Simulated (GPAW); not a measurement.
Computed results, one entry a study.

**Screening of a field by Zr2N(OH)2 MXene monolayer**

The cell holds 7 atoms: 2 H, 2 O, 2 Zr and 1 N. Cell: a = 3.207 Å, b = 3.207 Å, c = 21.158 Å, α = 90.0°, β = 90.0°, γ = 120.0°. Vacuum lies along c.

| Item | Value |
| --- | --- |
| method | GPAW, PAW setups; slab in vacuum (and 2 further levels or steps) |
| program | GPAW 26.7.0 |
| settings of one run | mode pw, cutoff 500 eV, PBE, k mesh (12, 12), fermi-dirac smearing, smearing width 0.05 eV, nbands 160, dipole on, probe 4.8 Å, vac 7 Å |
| cost | 9 runs, 34 min in all on 1 thread of Intel Xeon 6975P-C (Granite Rapids), shared host (the runs of this entry) |
| notes | The cell holds an odd number of electrons, so without spin polarisation it must come out metallic and without a moment, whatever its true state. The layer’s cell and atoms come from the relaxation; spin-orbit coupling and temperature are left out. |
| work function, upper and lower face | 2.390 and 2.374 eV |
| dipole along the normal | -7.7e-4 e Å |
| induced dipole per field | 0.638 e Å per V/Å |
| out-of-plane polarisability per area, α/(ε0 A) | 13.0 Å |

The field induces 0.638 e Å per V/Å, a polarisable thickness α/(ε0 A) of 13.0 Å beside 7.16 Å between the outermost nuclei. A perfect conductor would give the distance between its two image planes; a dielectric of thickness t gives t(1 - 1/ε). The induced dipole is linear in the field over this range.

[Hosts, paths, dates, database ids (printed as entryN), source tags and the programs' standing remarks are cut or masked in the printed files.]
